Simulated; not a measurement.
# LiCl (001) on Cu(100): work function and capacitance, part 2 of 5

Aim: how a film of LiCl (001) changes the work function of Cu(100), and how thick it looks to a field.

Plane-wave DFT, PBE-D3(BJ), built-in PAW.

So far, work function, upper face (eV): step 2 (the bare metal) 4.53.

## 3. Film on the metal, relaxed, 10 atoms, units 1

System of this step: 1 unit of LiCl (001) on Cu(100). The cell holds 10 atoms: 8 Cu, 1 Li and 1 Cl. Cell: a = 3.635 Å, b = 3.635 Å, c = 26.116 Å, α = 90.0°, β = 90.0°, γ = 90.0°. Regions: metal, 8 atoms (8 Cu); film, 2 atoms (1 Li and 1 Cl). Vacuum lies along c.

The structure is relaxed first, because levels and dipoles at a surface follow the positions of the outer atoms.

input.yaml reads:

```yaml
crystal:
  lattice:
    - [3.63452886, 0.0, 0.0]
    - [0.0, 3.63452886, 0.0]
    - [0.0, 0.0, 26.1157442333]
  atoms:
    - { symbol: Cu, position: [0.0, 0.5, 0.3446197022] }
    - { symbol: Cu, position: [0.5, 0.0, 0.3446197022] }
    - { symbol: Cu, position: [0.0, 0.0, 0.4133616864] }
    - { symbol: Cu, position: [0.5, 0.5, 0.4133616864] }
    - { symbol: Cu, position: [0.0, 0.5, 0.4821036706] }
    - { symbol: Cu, position: [0.5, 0.0, 0.4821036706] }
    - { symbol: Cu, position: [0.0, 0.0, 0.5508456548] }
    - { symbol: Cu, position: [0.5, 0.5, 0.5508456548] }
    - { symbol: Li, position: [0.0, 0.0, 0.6553802978] }
    - { symbol: Cl, position: [0.5, 0.5, 0.6553802978] }
kpoints:
  mp_grid: { grid: [10, 10, 1] }
hamiltonian:
  xc: pbe
  dispersion: d3bj
scf:
  occupations: { method: fermi_dirac, width: 0.1 }
  convergence: { dr2_threshold: 1.0e-09 }
efield:
  axis: 3
  dipole_correction: true
  ramp_position: 0.97
  ramp_width: 0.06
relax:
  f_tol: 0.01
  max_steps: 90
  constraints: [{ sites: [0, 1, 2, 3] }]
output:
  write_potential: true
  write_density: true
  volumetric_format: npy
```

The run is started by

```
dft run input.yaml --threads 4 --pin off --max-ram 12288MiB --backend cpu --events-out ev --progress --plain --runs-dir out
```

Numbers of over 12 decimals in the logs are rounded to 6 here.

The program printed:

```text
[...]
Crystal: 10 atoms, lattice volume = 344.984 Å³
Basis set: ecut = 420 eV, 6703 PW (Γ), exchange–correlation on 50×50×360 points (8 copies of the dense FFT grid, shifted against one another)
Bands: 98, of which v1, the nominal top of the filled ones, is band 81 counted from 1 (80 counted from 0)
Symmetry: 8 space group operations
[...]
k-points: 21 of 100
[...]
SCF iter   1: F=—  HF=-54290.342141 eV  |F-HF|=—  |Δ(HF+E_count)|=         —  Δρ=1.65e-3  dr2=1.70e-2  ethr=1.77e-3  p=0.088 e·Å  D=4.62e-2 V/Å  ΔV_dip=-1.21 eV  dr2_dipole=1.18e-4  V_vac-E_F(+/−)=3.26/4.46 eV  ⟨swp⟩=7.9  Hψ=8801  notcnv=0  defer=81
[...]
SCF iter  13: F=-54290.351765 eV  HF=-54290.351765 eV  |F-HF|=8.08e-9  |Δ(HF+E_count)|=   1.67e-9  Δρ=2.63e-7  dr2=4.06e-10  ethr=1.00e-12  p=0.093 e·Å  D=4.88e-2 V/Å  ΔV_dip=-1.27 eV  dr2_dipole=1.05e-10  V_vac-E_F(+/−)=3.24/4.51 eV  ⟨swp⟩=6.5  Hψ=12241  notcnv=0
SCF 1 converged in 13 iterations: F = -54290.351765 eV  dr2 = 4.06e-10
[...]
relax step   1: F+E_penalty+E_count = -54290.35176541 eV  Δ(F+E_penalty+E_count) = +0.000e0 eV  max|allowed force component| = 6.946e-1 eV/Å  Δτ_max = 0.0000 Å  (13 SCF iters, accepted)
[...]
SCF iter  13: F=-54290.408048 eV  HF=-54290.408048 eV  |F-HF|=1.45e-9  |Δ(HF+E_count)|=   3.78e-9  Δρ=2.88e-7  dr2=2.63e-10  ethr=1.00e-12  p=0.029 e·Å  D=1.51e-2 V/Å  ΔV_dip=-0.39 eV  dr2_dipole=8.32e-12  V_vac-E_F(+/−)=4.11/4.50 eV  ⟨swp⟩=7.7  Hψ=11002  notcnv=0
SCF 2 converged in 13 iterations: F = -54290.408048 eV  dr2 = 2.63e-10
relax step   2: F+E_penalty+E_count = -54290.40804794 eV  Δ(F+E_penalty+E_count) = -5.628e-2 eV  max|allowed force component| = 4.916e-1 eV/Å  Δτ_max = 0.1876 Å  (13 SCF iters, accepted)
SCF iter   1: F=—  HF=-54290.453864 eV  |F-HF|=—  |Δ(HF+E_count)|=         —  Δρ=4.87e-3  dr2=5.33e-2  ethr=5.07e-4  p=0.029 e·Å  D=1.51e-2 V/Å  ΔV_dip=-0.39 eV  dr2_dipole=4.87e-3  V_vac-E_F(+/−)=4.10/4.50 eV  ⟨swp⟩=4.3  Hψ=4603  notcnv=1  defer=148
[...]
SCF iter  12: F=-54290.436146 eV  HF=-54290.436146 eV  |F-HF|=6.68e-9  |Δ(HF+E_count)|=   5.15e-8  Δρ=5.82e-7  dr2=7.79e-10  ethr=1.00e-12  p=0.040 e·Å  D=2.07e-2 V/Å  ΔV_dip=-0.54 eV  dr2_dipole=3.48e-11  V_vac-E_F(+/−)=3.95/4.49 eV  ⟨swp⟩=7.0  Hψ=13380  notcnv=0
SCF 3 converged in 12 iterations: F = -54290.436146 eV  dr2 = 7.79e-10
[...]
relax step   3: F+E_penalty+E_count = -54290.43614601 eV  Δ(F+E_penalty+E_count) = -2.810e-2 eV  max|allowed force component| = 1.809e-1 eV/Å  Δτ_max = 0.0983 Å  (12 SCF iters, accepted)
[...]
relax step   4: F+E_penalty+E_count = -54290.44233489 eV  Δ(F+E_penalty+E_count) = -6.189e-3 eV  max|allowed force component| = 7.495e-2 eV/Å  Δτ_max = 0.0319 Å  (10 SCF iters, accepted)
[...]
relax step   5: F+E_penalty+E_count = -54290.44538378 eV  Δ(F+E_penalty+E_count) = -3.049e-3 eV  max|allowed force component| = 4.044e-2 eV/Å  Δτ_max = 0.0346 Å  (10 SCF iters, accepted)
SCF iter   1: F=—  HF=-54290.448164 eV  |F-HF|=—  |Δ(HF+E_count)|=         —  Δρ=8.16e-4  dr2=4.93e-3  ethr=3.58e-5  p=0.052 e·Å  D=2.72e-2 V/Å  ΔV_dip=-0.71 eV  dr2_dipole=4.34e-5  V_vac-E_F(+/−)=3.78/4.49 eV  ⟨swp⟩=4.1  Hψ=4506  notcnv=0  defer=160
[...]
SCF iter  11: F=-54290.446540 eV  HF=-54290.446540 eV  |F-HF|=4.71e-9  |Δ(HF+E_count)|=   5.54e-9  Δρ=1.76e-7  dr2=9.71e-11  ethr=1.00e-12  p=0.055 e·Å  D=2.90e-2 V/Å  ΔV_dip=-0.76 eV  dr2_dipole=4.92e-12  V_vac-E_F(+/−)=3.73/4.49 eV  ⟨swp⟩=7.1  Hψ=10949  notcnv=0
SCF 6 converged in 11 iterations: F = -54290.446540 eV  dr2 = 9.71e-11
relax step   6: F+E_penalty+E_count = -54290.44653987 eV  Δ(F+E_penalty+E_count) = -1.156e-3 eV  max|allowed force component| = 8.228e-3 eV/Å  Δτ_max = 0.0485 Å  (11 SCF iters, accepted)
NSCF: frozen V_eff on 21 k-points
the band table was solved once a step of the walk had ended and its energy, with any forces and stress, was formed, with the checks that follow a solve (11065 applications of the Hamiltonian). They found nothing against the state; the energy, forces and stress were not computed again (output.eigenvalues in the input reference)
SCF converged after 11 iterations
Free energy (F): -54290.446540 eV
[...]
Internal energy: -54290.360936 eV  (E = F + TS)
E sigma→0 (E₀):  -54290.403738 eV
Entropy (-TS):   -0.085604 eV (-8.560 meV/atom)
Fermi energy:    2.541429 eV
Dipole field:    D = 0.028950 V/Å  (p = 0.055194 e·Å, saw-weighted, corrected)
Work function:   Φ+ = 3.7295 eV   Φ− = 4.4855 eV
[...]
--- Forces (eV/Å), atoms counted from 1 ---
  atom   1  Cu     0.00000000     0.00000000     0.28972152
  atom   2  Cu     0.00000000    -0.00000000     0.28972152
  atom   3  Cu    -0.00000000    -0.00000000    -0.32449178
  atom   4  Cu    -0.00000000    -0.00000000    -0.27355430
  atom   5  Cu     0.00000000     0.00000000     0.00822778
  atom   6  Cu    -0.00000000     0.00000000     0.00822778
  atom   7  Cu    -0.00000000     0.00000000    -0.00376776
  atom   8  Cu    -0.00000000     0.00000000    -0.00385880
  atom   9  Li     0.00000000    -0.00000000     0.00201068
  atom  10  Cl     0.00000000     0.00000000     0.00776025
  max |Σ_I F_I| component: 3.10e-6 eV/Å
--- Band table (eV; the first three rows and the last of 21) ---
  k-point 0: bands = [... 77 lower, 1.0958, 1.2557, 1.4651, 2.4978, 4.0385, 4.7944, 4.7944, 5.6038, ... 13 higher]
  k-point 1: bands = [... 77 lower, 1.1120, 1.1971, 1.3844, 2.6695, 4.0525, 4.2543, 5.0561, 5.6346, ... 13 higher]
  k-point 2: bands = [... 77 lower, 1.0961, 1.2185, 1.3265, 2.7102, 3.0922, 4.4750, 4.8415, 5.7427, ... 13 higher]
  k-point 20: bands = [... 77 lower, 1.9279, 2.1781, 2.1781, 2.2488, 2.3560, 2.3560, 2.4792, 2.4795, ... 13 higher]
--- Relaxed structure (6 steps of the walk, 6 accepted, 0 SCFs on fresh bases) ---
  F+E_penalty+E_count = -54290.44653987 eV   max|allowed force component| = 8.228e-3 eV/Å
  atoms:
    - { symbol: Cu, position: [0.0, 0.500000, 0.3446197022] }
    - { symbol: Cu, position: [0.500000, 0.0, 0.3446197022] }
    - { symbol: Cu, position: [0.0, 0.0, 0.4133616864] }
    - { symbol: Cu, position: [0.500000, 0.500000, 0.4133616864] }
    - { symbol: Cu, position: [-1.514670897737115e-18, 0.500000, 0.481019] }
    - { symbol: Cu, position: [0.500000, 0, 0.481019] }
    - { symbol: Cu, position: [-1.0613583917080208e-17, 0, 0.543243] }
    - { symbol: Cu, position: [0.500000, 0.500000, 0.551727] }
    - { symbol: Li, position: [-1.8385793183520344e-17, 0, 0.642210] }
    - { symbol: Cl, position: [0.500000, 0.500000, 0.650584] }
```

The job ended after 2.5 min (4 threads of Arm Neoverse V1, shared host; peak memory 1.3 GiB).

This run has no spin polarisation, although Cu can carry a moment.

Step by step:

| step | energy less that of the first step (eV) | largest force component (eV/Å) |
| --- | --- | --- |
| 1 | 0.0000 | 0.6946 |
| 2 | -0.0563 | 0.4916 |
| 3 | -0.0844 | 0.1809 |
| 4 | -0.0906 | 0.0750 |
| 5 | -0.0936 | 0.0404 |
| 6 | -0.0948 | 0.0082 |

The run keeps the 8 symmetry operations that it works with, so distortions that break them were not tested.

The atoms that moved most (Å):

| atom | dx | dy | dz | length |
| --- | --- | --- | --- | --- |
| Li9 | 0.000 | 0.000 | -0.344 | 0.344 |
| Cu7 | 0.000 | 0.000 | -0.199 | 0.199 |
| Cl10 | 0.000 | 0.000 | -0.125 | 0.125 |
| Cu5 | 0.000 | 0.000 | -0.028 | 0.028 |
| Cu6 | 0.000 | 0.000 | -0.028 | 0.028 |
| Cu8 | 0.000 | 0.000 | 0.023 | 0.023 |

Numbers from this step:

```yaml
energy_at_zero_smearing: -54290.4037 eV
work_function_upper_face: 3.729 eV
work_function_lower_face: 4.486 eV
dipole_along_the_normal: 0.05519 e·Å
step_between_the_vacuum_levels: -0.7561 eV
```

Running mean over 1.795 and then 2.57 Å of the planar mean; the ramp of the sawtooth is left out. Electron's electrostatic potential energy less the Fermi level against z:

| z (Å) | electron's electrostatic potential energy less the Fermi level (eV) |
| --- | --- |
| 3.5 | 4.49 |
| 4.0 | 4.48 |
| 4.5 | 4.48 |
| 5.0 | 4.47 |
| 5.5 | 4.45 |
| 6.0 | 4.34 |
| 6.5 | 3.93 |
| 7.0 | 2.71 |
| 7.5 | 0.639 |
| 8.0 | -1.80 |
| 8.5 | -4.25 |
| 9.0 | -6.47 |
| 9.5 | -7.95 |
| 10.0 | -8.57 |
| 10.5 | -8.75 |
| 11.0 | -8.85 |
| 11.5 | -8.91 |
| 12.0 | -9.01 |
| 12.5 | -9.07 |
| 13.0 | -9.01 |
| 13.5 | -8.75 |
| 14.0 | -7.88 |
| 14.5 | -6.37 |
| 15.0 | -4.95 |
| 15.5 | -4.05 |
| 16.0 | -3.44 |
| 16.5 | -3.02 |
| 17.0 | -2.62 |
| 17.5 | -1.76 |
| 18.0 | -0.317 |
| 18.5 | 1.34 |
| 19.0 | 2.71 |
| 19.5 | 3.44 |
| 20.0 | 3.67 |
| 20.5 | 3.72 |
| 21.0 | 3.73 |
| 21.5 | 3.73 |
| 22.0 | 3.73 |
| 22.5 | 3.73 |
| 23.0 | 3.73 |

The relaxation took 6 steps and lowered the energy by 0.095 eV; the largest force on the free atoms ends at 0.0082 eV/Å.

The work function is now 3.73 eV, -0.80 eV from the bare metal.

## 4. Atoms held, 10 atoms, units 1, field 0.1 V/Å

A sawtooth potential applies the field, turning back in the middle of the vacuum. With the dipole correction the typed value is the field outside the slab. The induced dipole is small, so the SCF threshold is tight.

input.yaml reads:

```yaml
crystal:
  lattice:
    - [3.63452886, 0.0, 0.0]
    - [0.0, 3.63452886, 0.0]
    - [0.0, 0.0, 26.1157442333]
  atoms:
    - { symbol: Cu, position: [0.0, 0.5, 0.3446197022] }
    - { symbol: Cu, position: [0.5, 0.0, 0.3446197022] }
    - { symbol: Cu, position: [0.0, 0.0, 0.4133616864] }
    - { symbol: Cu, position: [0.5, 0.5, 0.4133616864] }
    - { symbol: Cu, position: [0.0, 0.5, 0.4810187056] }
    - { symbol: Cu, position: [0.5, 0.0, 0.4810187056] }
    - { symbol: Cu, position: [0.0, 0.0, 0.5432431011] }
    - { symbol: Cu, position: [0.5, 0.5, 0.5517270518] }
    - { symbol: Li, position: [0.0, 0.0, 0.6422104788] }
    - { symbol: Cl, position: [0.5, 0.5, 0.650584259] }
kpoints:
  mp_grid: { grid: [10, 10, 1] }
hamiltonian:
  xc: pbe
  dispersion: d3bj
scf:
  occupations: { method: fermi_dirac, width: 0.1 }
  convergence: { dr2_threshold: 1.0e-10 }
efield:
  axis: 3
  dipole_correction: true
  ramp_position: 0.9478
  ramp_width: 0.0898
  amplitude: 0.1
output:
  write_potential: true
  write_density: true
  volumetric_format: npy
```

The program printed:

```text
[...]
Crystal: 10 atoms, lattice volume = 344.984 Å³
Basis set: ecut = 420 eV, 6703 PW (Γ)
Bands: 98, of which v1, the nominal top of the filled ones, is band 81 counted from 1 (80 counted from 0)
Symmetry: 8 space group operations
[...]
k-points: 21 of 100
[...]
SCF iter   1: F=—  HF=-54297.306083 eV  |F-HF|=—  |Δ(HF+E_count)|=         —  Δρ=1.32e-1  dr2=4.03e1  ethr=3.10e-3  p=0.078 e·Å  D=4.08e-2 V/Å  ΔV_dip=-1.07 eV  dr2_dipole=6.63e-1  V_vac-E_F(+/−)=5.06/3.82 eV  ⟨swp⟩=9.4  Hψ=9577  notcnv=0  defer=73
[...]
SCF iter  20: F=-54290.455761 eV  HF=-54290.455761 eV  |F-HF|=2.11e-10  |Δ(HF+E_count)|=  4.37e-11  Δρ=1.41e-7  dr2=4.80e-11  ethr=1.00e-12  p=0.129 e·Å  D=6.76e-2 V/Å  ΔV_dip=-1.77 eV  dr2_dipole=8.72e-14  V_vac-E_F(+/−)=4.38/3.84 eV  ⟨swp⟩=3.1  Hψ=4470  notcnv=0
SCF 1 converged in 20 iterations: F = -54290.455761 eV  dr2 = 4.80e-11
[...]
SCF converged after 20 iterations
Free energy (F): -54290.455761 eV
[...]
Internal energy: -54290.370042 eV  (E = F + TS)
E sigma→0 (E₀):  -54290.412901 eV
Entropy (-TS):   -0.085719 eV (-8.572 meV/atom)
Fermi energy:    2.510022 eV
Dipole field:    D = 0.067630 V/Å  (p = 0.128936 e·Å, saw-weighted, corrected)
Work function:   not extracted (applied field tilts the vacuum); planar V_es + V_field profile in the machine report
[...]
--- Band table (eV; the first three rows and the last of 21) ---
  k-point 0: bands = [... 77 lower, 1.0629, 1.2265, 1.4319, 2.4612, 4.0181, 4.7634, 4.7634, 5.7525, ... 13 higher]
  k-point 1: bands = [... 77 lower, 1.0801, 1.1676, 1.3513, 2.6336, 4.0215, 4.2316, 5.0251, 5.7580, ... 13 higher]
  k-point 2: bands = [... 77 lower, 1.0653, 1.1861, 1.2973, 2.6793, 3.0567, 4.4431, 4.8174, 5.7118, ... 13 higher]
  k-point 20: bands = [... 77 lower, 1.8975, 2.1458, 2.1458, 2.2187, 2.3281, 2.3281, 2.4450, 2.4454, ... 13 higher]
```

Wall time 49 s (4 threads); peak memory 1.4 GiB; 3.2 min of CPU time.

Numbers from this step:

| Quantity | Value |
| --- | --- |
| energy at zero smearing | -54290.4129 eV |
| dipole along the normal | 0.1289 e·Å |

The dipole is 0.129 e·Å.

## 5. Single point, 10 atoms, units 1, field -0.1 V/Å

Edit input.yaml of step 4 so:

```diff
@@ -29,3 +29,3 @@
   ramp_width: 0.0898
-  amplitude: 0.1
+  amplitude: -0.1
 output:
```

The program printed:

```text
[...]
Crystal: 10 atoms, lattice volume = 344.984 Å³
Basis set: ecut = 420 eV, 6703 PW (Γ)
Bands: 98, of which v1, the nominal top of the filled ones, is band 81 counted from 1 (80 counted from 0)
Symmetry: 8 space group operations
[...]
k-points: 21 of 100
[...]
SCF iter   1: F=—  HF=-54297.269094 eV  |F-HF|=—  |Δ(HF+E_count)|=         —  Δρ=1.31e-1  dr2=4.00e1  ethr=3.10e-3  p=-0.078 e·Å  D=-4.08e-2 V/Å  ΔV_dip=1.06 eV  dr2_dipole=6.70e-1  V_vac-E_F(+/−)=3.84/5.10 eV  ⟨swp⟩=9.7  Hψ=9722  notcnv=0  defer=48
[...]
SCF iter  20: F=-54290.444722 eV  HF=-54290.444722 eV  |F-HF|=5.89e-10  |Δ(HF+E_count)|=  4.37e-10  Δρ=1.67e-7  dr2=6.75e-11  ethr=1.00e-12  p=-0.019 e·Å  D=-9.72e-3 V/Å  ΔV_dip=0.25 eV  dr2_dipole=1.17e-13  V_vac-E_F(+/−)=3.01/5.09 eV  ⟨swp⟩=3.5  Hψ=4573  notcnv=0
SCF 1 converged in 20 iterations: F = -54290.444722 eV  dr2 = 6.75e-11
[...]
SCF converged after 20 iterations
Free energy (F): -54290.444722 eV
[...]
Internal energy: -54290.359208 eV  (E = F + TS)
E sigma→0 (E₀):  -54290.401965 eV
Entropy (-TS):   -0.085514 eV (-8.551 meV/atom)
Fermi energy:    2.560453 eV
Dipole field:    D = -0.009715 V/Å  (p = -0.018521 e·Å, saw-weighted, corrected)
Work function:   not extracted (applied field tilts the vacuum); planar V_es + V_field profile in the machine report
[...]
--- Band table (eV; the first three rows and the last of 21) ---
  k-point 0: bands = [... 77 lower, 1.1164, 1.2726, 1.4860, 2.5214, 4.0441, 4.8130, 4.8130, 5.4160, ... 13 higher]
  k-point 1: bands = [... 77 lower, 1.1316, 1.2142, 1.4052, 2.6925, 4.0711, 4.2617, 5.0748, 5.4673, ... 13 higher]
  k-point 2: bands = [... 77 lower, 1.1146, 1.2387, 1.3435, 2.7287, 3.1148, 4.4941, 4.8483, 5.6820, ... 13 higher]
  k-point 20: bands = [... 77 lower, 1.9461, 2.1980, 2.1980, 2.2665, 2.3716, 2.3716, 2.5011, 2.5014, ... 13 higher]
```

Wall time 49 s (4 threads); peak memory 1.4 GiB.

Numbers from this step:

* energy at zero smearing: -54290.4020 eV
* dipole along the normal: -0.01852 e·Å

The dipole is -0.0185 e·Å.

## 6. Response with the atoms held

This step: plane-wave DFT, PBE-D3(BJ), built-in PAW; a film on a metal in a field, atoms held.

The two fields give this film's response with the atoms held: the electronic part.

This step gave:

| Property | Result |
| --- | --- |
| equivalent conductor thickness p/(ε₀AE) | 10.10 Å |
| distance between the outer atoms | 7.990 Å |
| vacuum-equivalent thickness | -0.5764 Å |
| film thickness | 2.582 Å |

Local field over the applied field, running mean. From the potentials at -0.1 and 0.1 V/Å; running mean over 1.795 and then 2.57 Å. The local field over applied field by z:

| z (Å) | local field over applied field |
| --- | --- |
| 4.5 | 0.993 |
| 5.0 | 0.982 |
| 5.5 | 0.957 |
| 6.0 | 0.904 |
| 6.5 | 0.809 |
| 7.0 | 0.670 |
| 7.5 | 0.501 |
| 8.0 | 0.327 |
| 8.5 | 0.179 |
| 9.0 | 0.0746 |
| 9.5 | 0.0191 |
| 10.0 | -2.0e-5 |
| 10.5 | 8.9e-4 |
| 11.0 | 0.00499 |
| 11.5 | 0.00718 |
| 12.0 | 0.00714 |
| 12.5 | 0.00580 |
| 13.0 | 0.00512 |
| 13.5 | 0.0126 |
| 14.0 | 0.0354 |
| 14.5 | 0.0719 |
| 15.0 | 0.115 |
| 15.5 | 0.156 |
| 16.0 | 0.192 |
| 16.5 | 0.236 |
| 17.0 | 0.303 |
| 17.5 | 0.402 |
| 18.0 | 0.531 |
| 18.5 | 0.674 |
| 19.0 | 0.803 |
| 19.5 | 0.898 |
| 20.0 | 0.955 |
| 20.5 | 0.982 |
| 21.0 | 0.994 |
| 21.5 | 0.998 |

Electrons, planar mean, per unit field. Table of induced electron density by z:

| z (Å) | induced electron density (e/Å³ per V/Å) |
| --- | --- |
| 4.5 | 2.0e-5 |
| 5.0 | 5.4e-5 |
| 5.5 | 1.4e-4 |
| 6.0 | 3.5e-4 |
| 6.5 | 8.2e-4 |
| 7.0 | 0.00179 |
| 7.5 | 0.00324 |
| 8.0 | 0.00396 |
| 8.5 | 0.00134 |
| 9.0 | -2.3e-4 |
| 9.5 | -4.9e-4 |
| 10.0 | -8.8e-5 |
| 10.5 | 1.7e-4 |
| 11.0 | 2.8e-5 |
| 11.5 | 1.4e-5 |
| 12.0 | -1.8e-4 |
| 12.5 | -5.5e-5 |
| 13.0 | 3.3e-5 |
| 13.5 | 4.5e-4 |
| 14.0 | 4.1e-5 |
| 14.5 | -4.2e-4 |
| 15.0 | -0.00218 |
| 15.5 | -0.00101 |
| 16.0 | 9.4e-4 |
| 16.5 | 7.0e-4 |
| 17.0 | -1.0e-4 |
| 17.5 | -0.00218 |
| 18.0 | -0.00351 |
| 18.5 | -0.00211 |
| 19.0 | -9.1e-4 |
| 19.5 | -3.6e-4 |
| 20.0 | -1.3e-4 |
| 20.5 | -4.6e-5 |
| 21.0 | -1.6e-5 |
| 21.5 | -5.7e-6 |

By hand: between -0.1 and 0.1 V/Å the dipole changes by 0.1475 e·Å, a slope of 0.7373 e·Å²/V. A perfect conductor of thickness t has p = ε₀AEt, so t = 180.95 × 0.7373 / 13.210 = 10.10 Å (e/ε₀ = 180.95 V·Å, A in Å²).

From the metal's top layer to the film's top atom it is 2.6 Å, gap included. Seen from far outside, the potential is that of a bare conductor whose surface lies 0.58 Å over the top atom: the vacuum-equivalent thickness, -0.58 Å.

[end of part 2 of 5]

[Logs are printed without paths, hosts, clocks, repeated set-up lines and the standing remarks that a program may print on its own settings, such as how far it seeks lower states.]

[Hosts, paths, dates, database ids (printed as entryN), source tags and the programs' standing remarks are cut or masked in the printed files.]

[Maps of the electrostatic potential energy from the program leave out the sawtooth potential of an applied field or a dipole correction, so their vacuum need not be flat; planar profiles and work functions include it.]
